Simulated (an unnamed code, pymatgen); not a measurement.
## Powder indexing, worked

A single-phase powder gives the lines below with neutrons of λ = 1.909 Å (absorption by B left out). Its formula is YSiBOs3. Its calculated density is 12.77 g/cm³.

The pattern is calculated, not measured: kinematic powder neutron diffraction, constant wavelength, bound coherent scattering lengths of natural elements, Lorentz factor 1/(sin² θ cos θ), nuclear scattering alone (pymatgen; isotropic B of 0.41 Å² (Os), 0.39 Å² (Y), 0.66 Å² (Si) and 0.7 Å² (B)). Listed are lines of intensity 2 or more between 0° and 80°.

| 2θ (°) | I |
| --- | --- |
| 22.096 | 22.5 |
| 35.028 | 9.8 |
| 38.770 | 4.9 |
| 41.804 | 36.5 |
| 45.072 | 100.0 |
| 53.235 | 93.1 |
| 58.326 | 86.6 |
| 60.930 | 6.8 |
| 70.184 | 3.4 |
| 72.257 | 33.5 |
| 74.010 | 29.6 |
| 78.344 | 4.7 |

Find the lattice, the cell and the symmetry.

The lines index on hexagonal axes, where 1/d² = 4(h² + hk + k²)/(3a²) + l²/c². Least squares over the listed lines gives 4/(3a²) = 0.040307 and 1/c² = 0.099406 Å⁻².

```
2θ (°)  1/d² obs  hkl  1/d² calc
22.096   0.04031  100    0.04031
35.028   0.09940  001    0.09941
38.770   0.12092  110    0.12092
41.804   0.13971  101    0.13971
45.072   0.16123  200    0.16123
53.235   0.22033  111    0.22033
58.326   0.26064  201    0.26063
60.930   0.28215  210    0.28215
70.184   0.36276  300    0.36276
72.257   0.38156  211    0.38156
74.010   0.39763  002    0.39762
78.344   0.43793  102    0.43793
```

Cell: a = 5.7515 Å, c = 3.1717 Å; volume 90.9 Å³.

In the true structure no condition holds for general hkl: the lattice is primitive. The space group sets no further condition on zones or rows. Absences alone leave P3, P-3, P312, P321, P3m1, P31m, P-31m, P-3m1, P6, P-6, P6/m, P622, P6mm, P-6m2, P-62m and P6/mmm; intensities must choose among them.

Z = ρV/(1.6605 M) = 12.77 × 90.9/(1.6605 × 698.49) = 1.00, so Z = 1.

The pattern was computed from this structure, YSiBOs3, P-6m2 (no. 187):

```
site  atom       x       y    z
  3k    Os  0.4911  0.9822  1/2
  1a     Y       0       0    0
  1e    Si     2/3     1/3    0
  1c     B     1/3     2/3    0
```

The structure is made up (other elements in a known structure type) and was relaxed with DFT (PBE) in that symmetry; it need not be stable.

What the underlying runs cost (YSiBOs3), all on 4 threads of Arm Neoverse V1, shared host:

| program | run | level | atoms | k-mesh | cutoff | wall time |
| --- | --- | --- | --- | --- | --- | --- |
| pymatgen | neutron powder pattern | – | – | – | – | 1.5 s |
| unnamed code | cell relaxation | PBE | 6 | 6×6×8 | 420 eV | 30 s |

[Logs are printed without paths, hosts, clocks, repeated set-up lines and the standing remarks that a program may print on its own settings, such as how far it seeks lower states.]

[A formula made up here can match a known compound.]
